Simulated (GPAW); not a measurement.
# Cr chain with one bond drawn out by 0.2 Å: current against bias, fitted and tested on a withheld row

System: Cr chain with one bond drawn out by 0.2 Å, 10 Cr in the cell. Cell as run: a = 9.000, b = 9.000, c = 24.200 Å, angles 90.0, 90.0, 90.0°, 10 atoms. From the study “A Cr chain with one bond drawn out: a series of junctions”.

Method: GPAW LCAO, PAW setups; Landauer transmission from Green's functions with principal layers (ASE), zero bias; GPAW LCAO, PAW setups; Landauer transmission from Green's functions with principal layers (ASE), zero bias (GPAW 26.7.0). Settings shared by all rows: stretch 0.2 Å, DZP basis, LDA, grid spacing 0.18 Å, smearing width 0.1 eV, energies (-2, 2, 0.05) eV, broadening 0.0001 eV, 16 k-points along the leads, period 7.2 Å, temperature 200 K, collinear spin, starting moments 4 4 4 4 4 4 4 4 4 4 μB. The geometry was built from estimated bond lengths and not relaxed, so the numbers describe this model structure. The currents use the zero-bias T(E) throughout, which holds only while the bias is small against the distance to the nearest feature. One magnetic start was tried; another order may lie lower. Atomic orbitals end short of the vacuum, so tunnelling across a wide gap comes out too low.

Current through one cell, from the zero-bias transmission. not self-consistent under bias; the bias window is split evenly.

Results; the value marked ? is withheld:

```
bias (V)  current (μA)
     0.1          15.2
     0.2          30.3
     0.5          72.5
       1         143.4
     1.5             ?
       2         323.0
```

Q: What current should the row at bias = 1.5 V hold? Fit a suitable law to the other rows.

**Law.** With a transmission fixed at zero bias and a window split evenly, the current is odd in the bias: the first term is the conductance and the next ones follow the change of the transmission across the window. In symbols, I = c1 V + c3 V³ + c5 V⁵, with current in μA.

**Fit.** Least squares on 5 rows gives c1 = 147.711, c3 = -7.0023 and c5 = 2.6124.

| bias (V) | computed | fit | computed − fit |
| --- | --- | --- | --- |
| 0.1 | 15.2 | 14.76 | 0.44 |
| 0.2 | 30.3 | 29.49 | 0.81 |
| 0.5 | 72.5 | 73.06 | -0.56 |
| 1 | 143.4 | 143.32 | 0.08 |
| 2 | 323.0 | 323.00 | 0.00 |

In this fit the linear term is a conductance of 1.91 G₀ (G₀ = 77.48 μS).

**Prediction.** At bias = 1.5 V the law predicts 217.77 μA. The computed value is 223.1 μA, 5.33 above the prediction (2.4 % of it). The row lies between fitted rows, so this is an interpolation. The miss is 11 times the rms residual of the fit, 0.48.

So the prediction fails: the law follows the fitted rows but not this one.

Run time: 97 s on 1 thread of Intel Xeon 6975P-C (Granite Rapids), shared host (GPAW, transmission, LDA, LCAO, spin-polarised, Cr, 10 atoms, k-mesh 1×1×3, basis dzp, transverse mesh 1×1).

[Logs are printed without paths, hosts, clocks, repeated set-up lines and the standing remarks that a program may print on its own settings, such as how far it seeks lower states.]

[Hosts, paths, dates, database ids (printed as entryN), source tags and the programs' standing remarks are cut or masked in the printed files.]
